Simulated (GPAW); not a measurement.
## O/Cu(110): work function by functional and basis

How far do functional and basis move the work function of O/Cu(110)?

Method: GPAW, PAW setups; slab in vacuum, relaxation, in the first sound run; inputs show where later runs differ, in GPAW 26.7.0.

Most raw output is cut from this account.

## 1. The starting structure

The cell holds 6 atoms: 5 Cu and 1 O. Its edges and angles: a = 3.610 Å, b = 2.553 Å, c = 25.085 Å, α = 90.0°, β = 90.0°, γ = 90.0°. Vacuum lies along c.

## 2. Relaxation

Forces are removed first; all later runs use this geometry. The lowest 3 atoms are held at bulk positions and keep their forces.

Input file run.py:

```python
import json
import numpy as np
from ase import Atoms
from ase.constraints import FixAtoms
from ase.optimize import BFGS
from gpaw import GPAW, PW

slab = Atoms(
    ['Cu', 'Cu', 'Cu', 'Cu', 'Cu', 'O'],
    positions=[
        [0.00000, 0.00000, 9.00000],
        [1.80500, 1.27633, 10.27633],
        [0.00000, 0.00000, 11.55266],
        [1.80500, 1.27633, 12.82898],
        [0.00000, 0.00000, 14.10531],
        [0.00000, 0.00000, 16.08531]],
    cell=[[3.61, 0.0, 0.0], [0.0, 2.55266, 0.0], [0.0, 0.0, 25.08531]],
    pbc=[True, True, False])

slab.calc = GPAW(mode=PW(500), xc='PBE', kpts={'size': (9, 12, 1), 'gamma': True},
                 occupations={'name': 'fermi-dirac', 'width': 0.1}, nbands='160%',
                 convergence={'density': 1e-05}, maxiter=200,
                 poissonsolver={'dipolelayer': 'xy'},
                 symmetry={'tolerance': 1e-3, 'extra_ids': [1, 1, 1, 0, 0, 0]}, txt='slab.txt')
result = {}
slab.set_constraint(FixAtoms([0, 1, 2]))
path = []
opt = BFGS(slab, maxstep=0.2)
opt.attach(lambda: path.append((slab.get_potential_energy(), slab.positions.tolist(), slab.get_forces().tolist())))
result['relaxed'] = bool(opt.run(fmax=0.03, steps=40))
result['path'] = path
energy = slab.get_potential_energy()
fermi = slab.calc.get_fermi_level()
v = slab.calc.get_electrostatic_potential().mean((0, 1)) - fermi
n = slab.calc.get_pseudo_density().mean((0, 1))
L = slab.cell[2, 2]
z = np.arange(len(v)) * L / len(v)
low, high = slab.positions[:, 2].min(), slab.positions[:, 2].max()
below, above = np.interp([low - 6.8, high + 6.8], z, v)
slopes = [np.interp(x, z, np.gradient(v, z)) for x in (low - 6.8, high + 6.8)]
eps = np.array([[slab.calc.get_eigenvalues(k, s) for k in range(len(slab.calc.get_ibz_k_points()))]
                for s in range(slab.calc.get_number_of_spins())]) - fermi
top, bottom = eps[eps < 0].max(), eps[eps > 0].min()
dipole = slab.get_dipole_moment()[2]
print(f'energy {energy:.4f} eV, Fermi level {fermi:.4f} eV, dipole {dipole:.5f} e A')
print(f'potential 6.8 A off the faces, from the Fermi level: lower {below:.4f} eV, upper {above:.4f} eV')
print(f'slope of the potential there: lower {slopes[0]:.5f}, upper {slopes[1]:.5f} eV/A')
print(f'nearest levels on the mesh: {top:.4f} and {bottom:.4f} eV')
print('magnetic moment', round(slab.get_magnetic_moment(), 3))
result.update(energy=energy, fermi=fermi, dipole=dipole, below=below, above=above, slopes=slopes, edges=[top, bottom],
              z=z.tolist(), v=v.tolist(), n=n.tolist(), positions=slab.positions.tolist(),
              forces=slab.get_forces(apply_constraint=False).tolist(), moments=slab.get_magnetic_moments().tolist())
json.dump(result, open('result.json', 'w'))
```

The run is started by

```bash
> OMP_NUM_THREADS=1 OPENBLAS_NUM_THREADS=1 python run.py
```

It took 74 min on 1 thread of Arm Neoverse V1, shared host; peak memory 0.41 GiB.

This run has no spin polarisation, although Cu can carry a moment.

Relaxation path:

| step | energy less that of the first step (eV) | largest force (eV/Å) |
| --- | --- | --- |
| 1 | 0.0000 | 2.3275 |
| 2 | -0.1443 | 2.0911 |
| 3 | 0.3542 | 8.4617 |
| 4 | -0.2794 | 1.5032 |
| 5 | -0.3316 | 0.9509 |
| 6 | -0.3523 | 0.5261 |
| 7 | -0.3559 | 0.1389 |
| 8 | -0.3567 | 0.1218 |
| 9 | -0.3616 | 0.0906 |
| 10 | -0.3617 | 0.0687 |
| 11 | -0.3620 | 0.0823 |
| 12 | -0.3624 | 0.1147 |
| 13 | -0.3632 | 0.1301 |
| 14 | -0.3639 | 0.0948 |
| 15 | -0.3646 | 0.0701 |
| 16 | -0.3653 | 0.0161 |

The atoms that moved most (Å):

```
atom     dx     dy      dz  length
  O6  0.000  0.000  -0.230   0.230
 Cu5  0.000  0.000   0.016   0.016
 Cu4  0.000  0.000   0.012   0.012
```

The relaxed structure:

```xyz
6
Lattice="3.6100 0.0000 0.0000 0.0000 2.5527 0.0000 0.0000 0.0000 25.0853" Properties=species:S:1:pos:R:3
Cu    0.0000    0.0000    9.0000
Cu    1.8050    1.2763   10.2763
Cu    0.0000    0.0000   11.5527
Cu    1.8050    1.2763   12.8413
Cu    0.0000    0.0000   14.1215
O     0.0000    0.0000   15.8552
```

Numbers from this step:

| Property | Result |
| --- | --- |
| dipole along the normal | -0.2365 e·Å |
| levels nearest the Fermi level on the mesh | -0.02348, 0.001782 eV from the Fermi level |
| upper work function | 8.965 eV |
| lower work function | 4.323 eV |

The electrostatic potential energy of an electron (without an applied field's), less the Fermi level, planar mean oscillates, so the rows of the table below give means over windows of 1 Å about each position, cut where the curve ends. Its maxima inside the range that stand out by 2 % of the span (Å: eV): 9.7: -5.04, 10.9: -5.36, 12.2: -5.02, 13.5: -5.25, 15.2: 4.03, 24.0: 8.97. Its minima: 9.0: -10.5, 10.3: -11.1, 11.5: -11.1, 12.8: -11.1, 14.1: -10.5, 15.9: -3.64.

Electrostatic potential energy of an electron (without an applied field's), less the Fermi level, planar mean against z; means over each step:

z (Å), electrostatic potential energy of an electron (without an applied field's), less the Fermi level, planar mean (eV) and a bar from the least value:
```
        0        5.2 ########################
        1        4.3 ######################
        2        4.3 ######################
        3        4.3 ######################
        4        4.3 ######################
        5        4.3 ######################
        6        4.3 ######################
        7        4.1 ######################
        8        1.7 ##################
        9       -7.9 #
       10       -8.2 #
       11       -7.5 ##
       12       -7.5 ##
       13       -8.6 
       14       -8.1 #
       15        1.7 ##################
       16        0.9 ################
       17        8.5 #############################
       18        9.0 ##############################
       19        9.0 ##############################
       20        9.0 ##############################
       21        9.0 ##############################
       22        9.0 ##############################
       23        9.0 ##############################
       24        9.0 ##############################
```

The pseudo valence density, planar mean oscillates, so the rows of the table below give means over windows of 1.3 Å about each position, cut where the curve ends. Its maxima inside the range that stand out by 2 % of the span (Å: e/Å³): 8.9: 1.45, 10.2: 1.53, 11.5: 1.55, 12.8: 1.56, 14.1: 1.53, 15.8: 0.698. Its minima: 9.7: 0.461, 11.0: 0.465, 12.3: 0.467, 13.6: 0.465, 15.1: 0.188.

The pseudo valence density, planar mean by z; means over each step:

| z (Å) | pseudo valence density, planar mean (e/Å³) |
| --- | --- |
| 4.55 | 2.4e-5 |
| 5.85 | 5.1e-4 |
| 7.15 | 0.0125 |
| 8.45 | 0.565 |
| 9.75 | 0.939 |
| 11.05 | 0.941 |
| 12.35 | 0.931 |
| 13.65 | 0.916 |
| 14.95 | 0.402 |
| 16.25 | 0.379 |
| 17.55 | 0.00639 |
| 18.85 | 4.6e-5 |

The relaxation lowered the energy of the cell by 0.365 eV (energies extrapolated to zero smearing; the optimiser's log prints free energies). The largest force left on a free atom is 0.016 eV/Å.

## 3. The slab's potential

The work function is the vacuum plateau of the electrostatic potential less the Fermi level; a dipole layer lets the two faces have plateaus of their own.

This step: GPAW, PAW setups; slab in vacuum (GPAW 26.7.0).

run.py: that of step 2 with these lines changed.

```diff
@@ -3,4 +3,2 @@
 from ase import Atoms
-from ase.constraints import FixAtoms
-from ase.optimize import BFGS
 from gpaw import GPAW, PW
@@ -13,5 +11,5 @@
         [0.00000, 0.00000, 11.55266],
-        [1.80500, 1.27633, 12.82898],
-        [0.00000, 0.00000, 14.10531],
-        [0.00000, 0.00000, 16.08531]],
+        [1.80500, 1.27633, 12.84128],
+        [-0.00000, -0.00000, 14.12147],
+        [-0.00000, -0.00000, 15.85516]],
     cell=[[3.61, 0.0, 0.0], [0.0, 2.55266, 0.0], [0.0, 0.0, 25.08531]],
@@ -23,10 +21,4 @@
                  poissonsolver={'dipolelayer': 'xy'},
-                 symmetry={'tolerance': 1e-3, 'extra_ids': [1, 1, 1, 0, 0, 0]}, txt='slab.txt')
+                 symmetry={'tolerance': 1e-3}, txt='slab.txt')
 result = {}
-slab.set_constraint(FixAtoms([0, 1, 2]))
-path = []
-opt = BFGS(slab, maxstep=0.2)
-opt.attach(lambda: path.append((slab.get_potential_energy(), slab.positions.tolist(), slab.get_forces().tolist())))
-result['relaxed'] = bool(opt.run(fmax=0.03, steps=40))
-result['path'] = path
 energy = slab.get_potential_energy()
```

The job ended after 5.4 min (1 thread; peak memory 0.4 GiB).

This step gave:

```yaml
dipole_along_the_normal: -0.2364 e·Å
levels_nearest_the_fermi_level_on_the_mesh: -0.02352, 0.001743 eV from the Fermi level
upper_work_function: 8.964 eV
```

The electrostatic potential energy of an electron (without an applied field's), less the Fermi level, planar mean oscillates, so the rows of the table below give means over windows of 0.5 Å about each position, cut where the curve ends. Its maxima inside the range that stand out by 2 % of the span (Å: eV): 9.66: -5.04, 10.87: -5.36, 12.17: -5.02, 13.47: -5.25, 15.24: 4.03, 23.97: 8.97. Its minima: 9.01: -10.5, 10.31: -11.1, 11.52: -11.1, 12.82: -11.1, 14.12: -10.5, 15.89: -3.64.

Electrostatic potential energy of an electron (without an applied field's), less the Fermi level, planar mean against z; means over each step:

```
z (Å)  electrostatic potential energy of an electron (without an applied field's), less the Fermi level, planar mean (eV)
  0.0                                                                                                                5.80
  0.5                                                                                                                4.46
  1.0                                                                                                                4.32
  1.5                                                                                                                4.32
  2.0                                                                                                                4.32
  2.5                                                                                                                4.32
  3.0                                                                                                                4.32
  3.5                                                                                                                4.32
  4.0                                                                                                                4.32
  4.5                                                                                                                4.32
  5.0                                                                                                                4.32
  5.5                                                                                                                4.32
  6.0                                                                                                                4.31
  6.5                                                                                                                4.27
  7.0                                                                                                                4.14
  7.5                                                                                                                3.70
  8.0                                                                                                                2.16
  8.5                                                                                                               -3.14
  9.0                                                                                                               -9.57
  9.5                                                                                                               -6.15
 10.0                                                                                                               -8.46
 10.5                                                                                                               -9.12
 11.0                                                                                                               -6.18
 11.5                                                                                                               -10.3
 12.0                                                                                                               -6.67
 12.5                                                                                                               -7.70
 13.0                                                                                                               -9.62
 13.5                                                                                                               -5.94
 14.0                                                                                                               -9.51
 14.5                                                                                                               -4.66
 15.0                                                                                                                2.77
 15.5                                                                                                                1.29
 16.0                                                                                                              -0.863
 16.5                                                                                                                6.85
 17.0                                                                                                                8.66
 17.5                                                                                                                8.92
 18.0                                                                                                                8.96
 18.5                                                                                                                8.96
 19.0                                                                                                                8.96
 19.5                                                                                                                8.96
 20.0                                                                                                                8.96
 20.5                                                                                                                8.96
 21.0                                                                                                                8.96
 21.5                                                                                                                8.96
 22.0                                                                                                                8.96
 22.5                                                                                                                8.96
 23.0                                                                                                                8.96
 23.5                                                                                                                8.96
 24.0                                                                                                                8.96
 24.5                                                                                                                8.92
```

The pseudo valence density, planar mean oscillates, so the rows of the table below give means over windows of 1.3 Å about each position, cut where the curve ends. Its maxima inside the range that stand out by 2 % of the span (Å: e/Å³): 8.9: 1.45, 10.2: 1.53, 11.5: 1.55, 12.8: 1.56, 14.1: 1.53, 15.8: 0.698. Its minima: 9.7: 0.461, 11.0: 0.465, 12.3: 0.467, 13.6: 0.465, 15.1: 0.188.

The pseudo valence density, planar mean by z; means over each step:

(Unchanged from step 2.)

Force by atom:

```
atom  x (eV/Å)  y (eV/Å)  z (eV/Å)   size
 Cu1     0.000     0.000     0.273  0.273
 Cu2     0.000     0.000    -0.475  0.475
 Cu3     0.000     0.000     0.173  0.173
 Cu4     0.000     0.000    -0.007  0.007
 Cu5     0.000     0.000    -0.017  0.017
  O6     0.000     0.000     0.003  0.003
```

The potential is flat to 1.3e-4 eV/Å where it is read, so the vacuum is wide enough.

## 4. Self-consistent run: xc = "RPBE"

The same geometry under RPBE, to see how far the functional moves the levels against the vacuum.

run.py: that of step 3 with these lines changed.

```diff
@@ -17,3 +17,3 @@
 
-slab.calc = GPAW(mode=PW(500), xc='PBE', kpts={'size': (9, 12, 1), 'gamma': True},
+slab.calc = GPAW(mode=PW(500), xc='RPBE', kpts={'size': (9, 12, 1), 'gamma': True},
                  occupations={'name': 'fermi-dirac', 'width': 0.1}, nbands='160%',
```

Wall time 5.9 min (1 thread); peak memory 0.4 GiB.

This step gave:

```
dipole along the normal                    : -0.2398 e·Å
levels nearest the Fermi level on the mesh : -0.02213, 0.003123 eV from the Fermi level
upper work function                        : 8.851 eV
lower work function                        : 4.144 eV
```

The electrostatic potential energy of an electron (without an applied field's), less the Fermi level, planar mean oscillates, so the rows of the table below give means over windows of 1 Å about each position, cut where the curve ends. Its maxima inside the range that stand out by 2 % of the span (Å: eV): 9.7: -5.21, 10.9: -5.52, 12.2: -5.18, 13.5: -5.42, 15.2: 3.86, 24.0: 8.85. Its minima: 9.0: -10.7, 10.3: -11.2, 11.5: -11.3, 12.8: -11.2, 14.1: -10.7, 15.9: -3.76.

Table of electrostatic potential energy of an electron (without an applied field's), less the Fermi level, planar mean by z; means over each step:

| z (Å) | electrostatic potential energy of an electron (without an applied field's), less the Fermi level, planar mean (eV) |
| --- | --- |
| 0 | 5.03 |
| 1 | 4.14 |
| 2 | 4.14 |
| 3 | 4.14 |
| 4 | 4.14 |
| 5 | 4.14 |
| 6 | 4.12 |
| 7 | 3.91 |
| 8 | 1.50 |
| 9 | -8.00 |
| 10 | -8.34 |
| 11 | -7.63 |
| 12 | -7.69 |
| 13 | -8.73 |
| 14 | -8.24 |
| 15 | 1.49 |
| 16 | 0.763 |
| 17 | 8.39 |
| 18 | 8.84 |
| 19 | 8.85 |
| 20 | 8.85 |
| 21 | 8.85 |
| 22 | 8.85 |
| 23 | 8.85 |
| 24 | 8.85 |

The pseudo valence density, planar mean oscillates, so the rows of the table below give means over windows of 1.3 Å about each position, cut where the curve ends. Its maxima inside the range that stand out by 2 % of the span (Å: e/Å³): 8.9: 1.46, 10.2: 1.53, 11.5: 1.56, 12.8: 1.56, 14.1: 1.53, 15.8: 0.698. Its minima: 9.7: 0.460, 11.0: 0.463, 12.3: 0.466, 13.6: 0.464, 15.1: 0.187.

Pseudo valence density, planar mean against z; means over each step:

```csv
z (Å),"pseudo valence density, planar mean (e/Å³)"
4.55,2.8e-5
5.85,5.5e-4
7.15,0.0124
8.45,0.565
9.75,0.939
11.05,0.941
12.35,0.932
13.65,0.916
14.95,0.401
16.25,0.379
17.55,0.00640
18.85,4.9e-5
```

Force by atom:

| atom | x (eV/Å) | y (eV/Å) | z (eV/Å) | size |
| --- | --- | --- | --- | --- |
| Cu1 | 0.000 | 0.000 | 0.022 | 0.022 |
| Cu2 | 0.000 | 0.000 | -0.524 | 0.524 |
| Cu3 | 0.000 | 0.000 | 0.175 | 0.175 |
| Cu4 | 0.000 | 0.000 | 0.035 | 0.035 |
| Cu5 | 0.000 | 0.000 | -0.135 | 0.135 |
| O6 | 0.000 | 0.000 | 0.377 | 0.377 |

The upper face's work function is 8.851 eV, against 8.964 eV in the first plane-wave PBE run at this geometry.

## 5. Self-consistent run: xc = "LDA"

The same geometry under LDA, to see how far the functional moves the levels against the vacuum.

run.py: that of step 4 with these lines changed.

```diff
@@ -17,3 +17,3 @@
 
-slab.calc = GPAW(mode=PW(500), xc='RPBE', kpts={'size': (9, 12, 1), 'gamma': True},
+slab.calc = GPAW(mode=PW(500), xc='LDA', kpts={'size': (9, 12, 1), 'gamma': True},
                  occupations={'name': 'fermi-dirac', 'width': 0.1}, nbands='160%',
```

The job ended after 5.7 min (1 thread; peak memory 0.41 GiB).

Numbers from this step:

```yaml
dipole_along_the_normal: -0.2334 e·Å
levels_nearest_the_fermi_level_on_the_mesh: -0.004260, 0.006386 eV from the Fermi level
upper_work_function: 9.256 eV
lower_work_function: 4.675 eV
```

The electrostatic potential energy of an electron (without an applied field's), less the Fermi level, planar mean oscillates, so the rows of the table below give means over windows of 1 Å about each position, cut where the curve ends. Its maxima inside the range that stand out by 2 % of the span (Å: eV): 9.7: -4.58, 10.9: -4.88, 12.2: -4.55, 13.5: -4.78, 15.2: 4.43, 24.0: 9.26. Its minima: 9.0: -10.1, 10.3: -10.7, 11.5: -10.7, 12.8: -10.6, 14.1: -10.1, 15.9: -3.36.

The electrostatic potential energy of an electron (without an applied field's), less the Fermi level, planar mean by z; means over each step:

```csv
z (Å),"electrostatic potential energy of an electron (without an applied field's), less the Fermi level, planar mean (eV)"
0,5.54
1,4.67
2,4.67
3,4.67
4,4.67
5,4.67
6,4.66
7,4.47
8,2.08
9,-7.44
10,-7.73
11,-7.02
12,-7.08
13,-8.13
14,-7.61
15,2.10
16,1.17
17,8.80
18,9.24
19,9.25
20,9.25
21,9.25
22,9.26
23,9.26
24,9.26
```

The upper face's work function is 9.256 eV, against 8.964 eV in the first plane-wave PBE run at this geometry.

[end of part 1 of 2]

[Logs are printed without paths, hosts, clocks, repeated set-up lines and the standing remarks that a program may print on its own settings, such as how far it seeks lower states.]

[Hosts, paths, dates, database ids (printed as entryN), source tags and the programs' standing remarks are cut or masked in the printed files.]
